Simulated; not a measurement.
# BaCS3 (built on the sites of a database entry of BaCO3): cost and accuracy of phonon frequencies, part 2 of 3

Which level is worth its cost for the vibrations of BaCS3 (built on the sites of a database entry of BaCO3)?

DFT PBEsol, scalar-relativistic, plane waves, PAW (the session's first sound run).

So far, highest optical mode at the zone centre (no LO-TO term) (cm⁻¹): step 5 (a first phonon run) 906; step 7 (k-mesh 8×8×8) 906.

The structure was built from a prototype and need not be the compound's stable phase.

## 8. Relaxation at the next level, cutoff 420 eV, level LDA, PAW

LDA is the simplest rung. It overbinds, so a smaller cell is to be expected. The cell is relaxed at this level first, starting from the base cell; the level goes from PBEsol, PAW to LDA, PAW.

This step: DFT LDA, scalar-relativistic, plane waves, PAW.

input.yaml

```yaml
crystal:
  lattice:
    - [3.239100286, 1.8700954221, 3.0470893306]
    - [-3.239100286, 1.8700954221, 3.0470893306]
    - [0.0, -3.7401908441, 3.0470893306]
  atoms:
    - { symbol: Ba, position: [0.1057380878, 0.1057380878, 0.1057380878] }
    - { symbol: C, position: [0.4513798268, 0.4513798268, 0.4513798268] }
    - { symbol: S, position: [0.1386496981, 0.5961166836, 0.5961166836] }
    - { symbol: S, position: [0.5961166836, 0.1386496981, 0.5961166836] }
    - { symbol: S, position: [0.5961166836, 0.5961166836, 0.1386496981] }
kpoints:
  mp_grid: { grid: [8, 8, 8] }
hamiltonian:
  xc: lda
scf:
  occupations: { method: fixed }
output:
  forces: true
  stress: true
  eigenvalues: true
  write_density: true
  write_potential: true
  elf: true
  volumetric_format: npy
relax:
  adjacent_minimum: "off"
  f_tol: 0.001
  max_steps: 60
  cell: { stress_tol: 0.01 }
```

On the command line:

```console
$ dft run input.yaml --threads 8 --pin off --max-ram 14336MiB --backend cpu --events-out ev --progress --plain --runs-dir out
```

Run time: 22 s. Hardware: 8 threads of Intel Xeon 6975P-C (Granite Rapids), shared host; peak memory 0.59 GiB; 2.1 min of CPU time.

The steps of the relaxation:

| step | energy less that of the first step (eV) | largest force component (eV/Å) | pressure (GPa) | volume (Å³) |
| --- | --- | --- | --- | --- |
| 1 | 0.0000 | 0.1971 | -2.02 | 110.75 |
| 2 | -0.0207 | 0.1981 | 0.45 | 103.81 |
| 3 | -0.0158 | 0.5376 | -0.01 | 105.34 |
| 4 | -0.0304 | 0.0668 | 0.04 | 105.44 |
| 5 | -0.0320 | 0.0304 | 0.05 | 105.19 |
| 6 | -0.0322 | 0.0198 | 0.00 | 105.27 |
| 7 | -0.0324 | 0.0075 | -0.01 | 105.22 |
| 8 | -0.0324 | 0.0427 | 0.00 | 105.17 |
| 9 | -0.0325 | 0.0036 | 0.00 | 105.19 |
| 10 | -0.0325 | 0.0003 | 0.00 | 105.17 |
| 11* | -0.0306 | 0.0004 | -0.02 | 105.17 |
| 12 | -0.0306 | 0.0002 | -0.01 | 105.11 |
| 13* | -0.0306 | 0.0002 | -0.01 | 105.11 |

Relaxation steps marked * repeat the geometry before them on a plane-wave basis chosen anew for their cell, so energy and pressure can jump there. Relaxation steps 3, 8 were tried and not accepted.

The run keeps the 6 symmetry operations that it works with, so distortions that break them were not tested.

| conventional cell, symmetrised | before | after | change |
| --- | --- | --- | --- |
| a (Å) | 6.478 | 6.403 | -1.2 % |
| b (Å) | 6.478 | 6.403 | -1.2 % |
| c (Å) | 9.141 | 8.881 | -2.8 % |
| volume (Å³/atom) | 22.15 | 21.02 | -5.1 % |

The atoms that moved most (Å, as changes of fractional coordinates times the final cell):

| atom | dx | dy | dz | length |
| --- | --- | --- | --- | --- |
| Ba1 | 0.000 | 0.000 | -0.056 | 0.056 |
| S3 | -0.009 | -0.005 | 0.014 | 0.018 |
| S4 | 0.009 | -0.005 | 0.014 | 0.018 |
| S5 | 0.000 | 0.011 | 0.014 | 0.018 |
| C2 | 0.000 | 0.000 | 0.014 | 0.014 |

Final coordinates:

```xyz
5
Lattice="3.2015 1.8484 2.9604 -3.2015 1.8484 2.9604 0.0000 -3.6968 2.9604" Properties=species:S:1:pos:R:3 pbc="T T T"
Ba    0.0000    0.0000    0.8830
C     0.0000    0.0000    4.0232
S    -1.4740   -0.8510    3.9539
S     1.4740   -0.8510    3.9539
S     0.0000    1.7020    3.9539
```

This step gave:

- pressure: -0.008045 GPa
- gap on the k-mesh: 0.6057 eV
- volume per atom: 21.02 Å³
- direct gap on mesh: 0.6057 eV

ELF in the ac plane of the cell as run, not the conventional one, at fractional y = 0.099, with atoms of Ba and S within 0.2 Å of it. It is the smooth field of the valence electrons, not physical close to the nuclei.

Values, 13 rows by 14 columns, each cell a mean:
```
0.87 0.85 0.85 0.85 0.61 0.21 0.12 0.28 0.34 0.25 0.10 0.08 0.38 0.77
0.64 0.74 0.71 0.53 0.24 0.21 0.50 0.76 0.79 0.71 0.47 0.15 0.10 0.33
0.15 0.23 0.21 0.13 0.19 0.54 0.85 0.92 0.91 0.87 0.79 0.53 0.18 0.07
0.03 0.03 0.03 0.08 0.39 0.78 0.92 0.89 0.78 0.79 0.87 0.79 0.49 0.13
0.05 0.02 0.03 0.11 0.47 0.80 0.88 0.68 0.28 0.44 0.86 0.88 0.70 0.28
0.05 0.02 0.02 0.09 0.39 0.72 0.83 0.64 0.32 0.54 0.89 0.91 0.75 0.32
0.04 0.03 0.03 0.04 0.22 0.57 0.78 0.81 0.79 0.87 0.93 0.89 0.61 0.18
0.23 0.29 0.22 0.09 0.08 0.27 0.58 0.75 0.82 0.87 0.86 0.64 0.26 0.13
0.73 0.78 0.74 0.52 0.18 0.09 0.21 0.44 0.56 0.61 0.48 0.23 0.21 0.48
0.84 0.79 0.83 0.84 0.56 0.16 0.05 0.11 0.17 0.18 0.11 0.15 0.50 0.81
0.52 0.23 0.42 0.82 0.80 0.39 0.06 0.03 0.03 0.03 0.04 0.27 0.73 0.86
0.29 0.01 0.11 0.72 0.84 0.51 0.09 0.02 0.02 0.02 0.04 0.33 0.78 0.85
0.63 0.29 0.41 0.81 0.82 0.43 0.08 0.04 0.05 0.04 0.03 0.22 0.70 0.87
```
Columns run along a (4.7 Å), rows up along c (4.7 Å). Atoms in or near the plane, at fractional coordinates: Ba at (0.10, 0.10), S at (0.60, 0.60).

Valence density in the ac plane of the cell as run, not the conventional one, at fractional y = 0.099, with atoms of Ba and S within 0.2 Å of it. It is the smooth field of the valence electrons, not physical close to the nuclei.

Ten even steps from '0' (0.0 e/Å³) to '9' (1.3 e/Å³), each cell a mean:
```
79963100000013
23321111110001
00000124542100
00000258875200
00000268567310
00000257578410
00000136786310
00000012343100
44320000111012
99862000000025
86894100000138
72596100000149
97895100000037
```
Columns run along a (4.7 Å), rows up along c (4.7 Å). Atoms in or near the plane, at fractional coordinates: Ba at (0.10, 0.10), S at (0.60, 0.60).

Electrostatic potential energy in the ac plane of the cell as run, not the conventional one, at fractional y = 0.099, with atoms of Ba and S within 0.2 Å of it. With pseudopotentials it is smooth inside the atoms' cores, unlike the true potential.

Ten even steps from '0' (-35 eV) to '9' (11 eV), each cell a mean:
```
32246899999986
76678999999998
98899997678999
99999972126899
99999850112899
99999950112799
99999984225899
88899998788999
65678999999987
21247899999974
00015899999862
00004799999851
00014899999863
```
Columns run along a (4.7 Å; values clipped at the 3rd and 97th percentile), rows up along c (4.7 Å). Atoms in or near the plane, at fractional coordinates: Ba at (0.10, 0.10), S at (0.60, 0.60).

The volume is 21.02 Å³/atom, -5.1 % against the base level.

## 9. Phonons at this level, cutoff 420 eV, level LDA, PAW

Phonons at this level's own cell.

input.yaml

```yaml
crystal:
  lattice:
    - [3.2015217014, 1.8483994161, 2.9604142319]
    - [-3.2015217014, 1.8483994161, 2.9604142319]
    - [0.0, -3.6967988322, 2.9604142319]
  atoms:
    - { symbol: Ba, position: [0.0994255869, 0.0994255869, 0.0994255869] }
    - { symbol: C, position: [0.4530015592, 0.4530015592, 0.4530015592] }
    - { symbol: S, position: [0.1382539524, 0.5986599407, 0.5986599407] }
    - { symbol: S, position: [0.5986599407, 0.1382539524, 0.5986599407] }
    - { symbol: S, position: [0.5986599407, 0.5986599407, 0.1382539524] }
kpoints:
  mp_grid: { grid: [8, 8, 8] }
hamiltonian:
  xc: lda
scf:
  occupations: { method: fixed }
output:
  eigenvalues: true
phonons:
  method: dfpt
  dielectric: true
  rigid_motions: translations
```

Elapsed: 64 s, on 8 threads; peak memory 2.8 GiB.

The highest optical mode at the zone centre (no LO-TO term) is 912.9 cm⁻¹, +6.6 cm⁻¹ against the base run, at a volume -5.1 % from the base. Acoustic zeros apart, the lowest mode solved is real, 65.8 cm⁻¹.

## 10. Relaxation at the next level, cutoff 420 eV, level PBE, PAW

PBE is the common GGA; it tends to give cells a little large. The cell is relaxed at this level first, starting from the base cell; the level goes from PBEsol, PAW to PBE, PAW.

This step: DFT PBE, scalar-relativistic, plane waves, PAW.

input.yaml

```yaml
crystal:
  lattice:
    - [3.239100286, 1.8700954221, 3.0470893306]
    - [-3.239100286, 1.8700954221, 3.0470893306]
    - [0.0, -3.7401908441, 3.0470893306]
  atoms:
    - { symbol: Ba, position: [0.1057380878, 0.1057380878, 0.1057380878] }
    - { symbol: C, position: [0.4513798268, 0.4513798268, 0.4513798268] }
    - { symbol: S, position: [0.1386496981, 0.5961166836, 0.5961166836] }
    - { symbol: S, position: [0.5961166836, 0.1386496981, 0.5961166836] }
    - { symbol: S, position: [0.5961166836, 0.5961166836, 0.1386496981] }
kpoints:
  mp_grid: { grid: [8, 8, 8] }
hamiltonian:
  xc: pbe
scf:
  occupations: { method: fixed }
output:
  forces: true
  stress: true
  eigenvalues: true
relax:
  adjacent_minimum: "off"
  f_tol: 0.001
  max_steps: 60
  cell: { stress_tol: 0.01 }
```

The job ended after 56 s (8 threads; peak memory 0.65 GiB).

Step by step (22 of 27):

| step | energy less that of the first step (eV) | largest force component (eV/Å) | pressure (GPa) | volume (Å³) |
| --- | --- | --- | --- | --- |
| 1 | 0.0000 | 0.1013 | 2.74 | 110.75 |
| 2 | -0.0443 | 0.2536 | -0.27 | 122.81 |
| 3 | 0.2130 | 2.3082 | -0.89 | 122.29 |
| 5 | -0.0668 | 0.1040 | 0.20 | 120.17 |
| 6 | -0.0724 | 0.0525 | -0.08 | 121.74 |
| 7 | -0.0748 | 0.0919 | -0.19 | 122.95 |
| 8 | -0.0705 | 0.1498 | -0.20 | 126.65 |
| 10 | -0.0766 | 0.0592 | -0.12 | 123.55 |
| 11 | -0.0780 | 0.0037 | 0.02 | 124.45 |
| 12 | -0.0779 | 0.0098 | -0.03 | 125.07 |
| 13 | -0.0776 | 0.0444 | 0.09 | 125.18 |
| 15 | -0.0779 | 0.0259 | 0.02 | 125.02 |
| 16 | -0.0780 | 0.0005 | 0.00 | 125.10 |
| 17* | -0.0872 | 0.0015 | 0.09 | 125.10 |
| 18 | -0.0879 | 0.0044 | 0.04 | 126.40 |
| 20 | -0.0879 | 0.0025 | 0.00 | 127.55 |
| 21 | -0.0879 | 0.0028 | -0.01 | 127.58 |
| 22 | -0.0879 | 0.0010 | 0.00 | 127.56 |
| 23 | -0.0879 | 0.0000 | 0.00 | 127.57 |
| 25 | -0.0887 | 0.0003 | 0.00 | 127.68 |
| 26 | -0.0887 | 0.0007 | 0.00 | 127.76 |
| 27* | -0.0887 | 0.0007 | 0.00 | 127.76 |

Relaxation steps marked * repeat the geometry before them on a plane-wave basis chosen anew for their cell, so energy and pressure can jump there. Other such steps can lie between the rows shown. Relaxation steps 3, 8, 9, 13, 15 were tried and not accepted.

The run keeps the 6 symmetry operations that it works with, so distortions that break them were not tested.

| cell as run | before | after | change |
| --- | --- | --- | --- |
| a (Å) | 4.824 | 5.105 | +5.8 % |
| b (Å) | 4.824 | 5.105 | +5.8 % |
| c (Å) | 4.824 | 5.105 | +5.8 % |
| α (°) | 84.35 | 80.16 | -5.0 % |
| β (°) | 84.35 | 80.16 | -5.0 % |
| γ (°) | 84.35 | 80.16 | -5.0 % |
| volume (Å³/atom) | 22.15 | 25.55 | +15.4 % |

The atoms that moved most (Å, as changes of fractional coordinates times the final cell):

| atom | dx | dy | dz | length |
| --- | --- | --- | --- | --- |
| Ba1 | 0.000 | 0.000 | 0.346 | 0.346 |
| C2 | 0.000 | 0.000 | -0.094 | 0.094 |
| S5 | 0.000 | -0.018 | -0.084 | 0.086 |
| S3 | 0.015 | 0.009 | -0.084 | 0.086 |
| S4 | -0.015 | 0.009 | -0.084 | 0.086 |

The relaxed structure:

```xyz
5
Lattice="3.2868 1.8976 3.4139 -3.2868 1.8976 3.4139 0.0000 -3.7953 3.4139" Properties=species:S:1:pos:R:3 pbc="T T T"
Ba    0.0000    0.0000    1.4289
C     0.0000    0.0000    4.5289
S    -1.4882   -0.8592    4.4595
S     1.4882   -0.8592    4.4595
S     0.0000    1.7184    4.4595
```

The volume is 25.55 Å³/atom, +15.4 % against the base level.

The cell grew by 15.4 % in volume. First to last step the energy falls by 0.089 eV, across changes of basis; the largest move, 0.35 Å, is that of Ba1.

## 11. Phonons at this level, cutoff 420 eV, level PBE, PAW

input.yaml

```yaml
crystal:
  lattice:
    - [3.2868209331, 1.8976469505, 3.4138691732]
    - [-3.2868209331, 1.8976469505, 3.4138691732]
    - [0.0, -3.795293901, 3.4138691732]
  atoms:
    - { symbol: Ba, position: [0.1395155104, 0.1395155104, 0.1395155104] }
    - { symbol: C, position: [0.4422040782, 0.4422040782, 0.4422040782] }
    - { symbol: S, position: [0.1335801818, 0.5863506047, 0.5863506047] }
    - { symbol: S, position: [0.5863506047, 0.1335801818, 0.5863506047] }
    - { symbol: S, position: [0.5863506047, 0.5863506047, 0.1335801818] }
kpoints:
  mp_grid: { grid: [8, 8, 8] }
hamiltonian:
  xc: pbe
scf:
  occupations: { method: fixed }
output:
  eigenvalues: true
phonons:
  method: dfpt
  dielectric: true
  rigid_motions: translations
```

Elapsed: 76 s, on 8 threads; peak memory 3.3 GiB; 7.4 min of CPU time.

Without the LO-TO term. Patterns of degenerate modes are one choice out of their space. The modes at Γ (shares of kinetic energy by element, %):

| mode | frequency (cm⁻¹) | symmetry | Ba % | C % | S % |
| --- | --- | --- | --- | --- | --- |
| 1 | 0.0 | acoustic | 56 | 5 | 39 |
| 2 | 0.0 | acoustic | 56 | 5 | 39 |
| 3 | 0.0 | acoustic | 56 | 5 | 39 |
| 4 | 81.3 | A1 | 44 | 4 | 52 |
| 5 | 82.9 | E | 6 | 1 | 93 |
| 6 | 82.9 | E | 6 | 1 | 93 |
| 7 | 101.6 | E | 38 | 7 | 56 |
| 8 | 101.6 | E | 38 | 7 | 56 |
| 9 | 109.4 | A2 | 0 | 0 | 100 |
| 10 | 308.3 | E | 1 | 4 | 95 |
| 11 | 308.3 | E | 1 | 4 | 95 |
| 12 | 501.2 | A1 | 0 | 36 | 64 |
| 13 | 525.0 | A1 | 0 | 55 | 45 |
| 14 | 900.5 | E | 0 | 83 | 17 |
| 15 | 900.5 | E | 0 | 83 | 17 |

The highest optical mode at the zone centre (no LO-TO term) is 900.5 cm⁻¹, -5.8 cm⁻¹ against the base run, at a volume +15.4 % from the base. Acoustic zeros apart, the lowest mode solved is real, 81.3 cm⁻¹.

## 12. Relaxation at the next level, cutoff 1115.67 eV, level PBEsol, PseudoDojo NC

Norm-conserving potentials of the PseudoDojo family are used (some regenerated from its inputs), which need a higher cutoff. With all else kept, this tests the treatment of the core. The cell is relaxed at this level first, starting from the base cell; the level goes from PBEsol, PAW to PBEsol, PseudoDojo NC, with a cutoff of 1116 eV.

This step: DFT PBEsol, scalar-relativistic, plane waves, PseudoDojo norm-conserving pseudopotentials.

input.yaml

```yaml
crystal:
  lattice:
    - [3.239100286, 1.8700954221, 3.0470893306]
    - [-3.239100286, 1.8700954221, 3.0470893306]
    - [0.0, -3.7401908441, 3.0470893306]
  atoms:
    - { symbol: Ba, position: [0.1057380878, 0.1057380878, 0.1057380878] }
    - { symbol: C, position: [0.4513798268, 0.4513798268, 0.4513798268] }
    - { symbol: S, position: [0.1386496981, 0.5961166836, 0.5961166836] }
    - { symbol: S, position: [0.5961166836, 0.1386496981, 0.5961166836] }
    - { symbol: S, position: [0.5961166836, 0.5961166836, 0.1386496981] }
kpoints:
  mp_grid: { grid: [8, 8, 8] }
hamiltonian:
  xc: pbesol
  pseudopotentials: { kind: nc, accuracy: standard }
scf:
  occupations: { method: fixed }
output:
  forces: true
  stress: true
  eigenvalues: true
relax:
  adjacent_minimum: "off"
  f_tol: 0.001
  max_steps: 60
  cell: { stress_tol: 0.01 }
```

It took 39 s on 8 threads; peak memory 1.2 GiB.

Little changed from the start: no atom moved by 0.005 Å and no cell edge by 0.1 %.

The volume is 22.14 Å³/atom, -0.1 % against the base level.

## 13. Phonons at this level, cutoff 1115.67 eV, level PBEsol, PseudoDojo NC

input.yaml

```yaml
crystal:
  lattice:
    - [3.238258974, 1.8696096903, 3.046945021]
    - [-3.238258974, 1.8696096903, 3.046945021]
    - [0.0, -3.7392193806, 3.046945021]
  atoms:
    - { symbol: Ba, position: [0.1058012349, 0.1058012349, 0.1058012349] }
    - { symbol: C, position: [0.4513512872, 0.4513512872, 0.4513512872] }
    - { symbol: S, position: [0.1385121646, 0.5961681466, 0.5961681466] }
    - { symbol: S, position: [0.5961681466, 0.1385121646, 0.5961681466] }
    - { symbol: S, position: [0.5961681466, 0.5961681466, 0.1385121646] }
kpoints:
  mp_grid: { grid: [8, 8, 8] }
hamiltonian:
  xc: pbesol
  pseudopotentials: { kind: nc, accuracy: standard }
scf:
  occupations: { method: fixed }
output:
  eigenvalues: true
phonons:
  method: dfpt
  dielectric: true
  rigid_motions: translations
```

The job ended after 3.7 min (8 threads; peak memory 10 GiB).

Without the LO-TO term. Patterns of degenerate modes are one choice out of their space. The modes at Γ (shares of kinetic energy by element, %):

| mode | frequency (cm⁻¹) | symmetry | Ba % | C % | S % |
| --- | --- | --- | --- | --- | --- |
| 1 | 0.0 | acoustic | 56 | 5 | 39 |
| 2 | 0.0 | acoustic | 56 | 5 | 39 |
| 3 | 0.0 | acoustic | 56 | 5 | 39 |
| 4 | 54.5 | A1 | 44 | 5 | 51 |
| 5 | 107.6 | E | 35 | 6 | 58 |
| 6 | 107.6 | E | 35 | 6 | 58 |
| 7 | 123.2 | E | 8 | 2 | 91 |
| 8 | 123.2 | E | 8 | 2 | 91 |
| 9 | 129.3 | A2 | 0 | 0 | 100 |
| 10 | 301.0 | E | 1 | 4 | 95 |
| 11 | 301.0 | E | 1 | 4 | 95 |
| 12 | 489.3 | A1 | 0 | 71 | 29 |
| 13 | 524.0 | A1 | 0 | 19 | 81 |
| 14 | 905.2 | E | 0 | 83 | 17 |
| 15 | 905.2 | E | 0 | 83 | 17 |

The highest optical mode at the zone centre (no LO-TO term) is 905.2 cm⁻¹, -1.1 cm⁻¹ against the base run, at a volume -0.1 % from the base. Acoustic zeros apart, the lowest mode solved is real, 54.5 cm⁻¹.

## 14. Relaxation at the next level, cutoff 1115.67 eV, level LDA, NC

LDA is the simplest rung. It overbinds, so a smaller cell is to be expected. Norm-conserving potentials are used, which need a higher cutoff. The cell is relaxed at this level first, starting from the base cell; the level goes from PBEsol, PAW to LDA, NC, with a cutoff of 1116 eV. More than one thing changes, so a shift can't be laid on one alone.

This step: DFT LDA, scalar-relativistic, plane waves, norm-conserving pseudopotentials.

input.yaml

```yaml
crystal:
  lattice:
    - [3.239100286, 1.8700954221, 3.0470893306]
    - [-3.239100286, 1.8700954221, 3.0470893306]
    - [0.0, -3.7401908441, 3.0470893306]
  atoms:
    - { symbol: Ba, position: [0.1057380878, 0.1057380878, 0.1057380878] }
    - { symbol: C, position: [0.4513798268, 0.4513798268, 0.4513798268] }
    - { symbol: S, position: [0.1386496981, 0.5961166836, 0.5961166836] }
    - { symbol: S, position: [0.5961166836, 0.1386496981, 0.5961166836] }
    - { symbol: S, position: [0.5961166836, 0.5961166836, 0.1386496981] }
kpoints:
  mp_grid: { grid: [8, 8, 8] }
hamiltonian:
  xc: lda
  pseudopotentials: { kind: nc }
scf:
  occupations: { method: fixed }
output:
  forces: true
  stress: true
  eigenvalues: true
relax:
  adjacent_minimum: "off"
  f_tol: 0.001
  max_steps: 60
  cell: { stress_tol: 0.01 }
```

The job ended after 75 s (8 threads; peak memory 1.2 GiB; 8.8 min of CPU time).

(Continued in part 3 of 3.)

[Logs are printed without paths, hosts, clocks, repeated set-up lines and the standing remarks that a program may print on its own settings, such as how far it seeks lower states.]

[Hosts, paths, dates, database ids (printed as entryN), source tags and the programs' standing remarks are cut or masked in the printed files.]
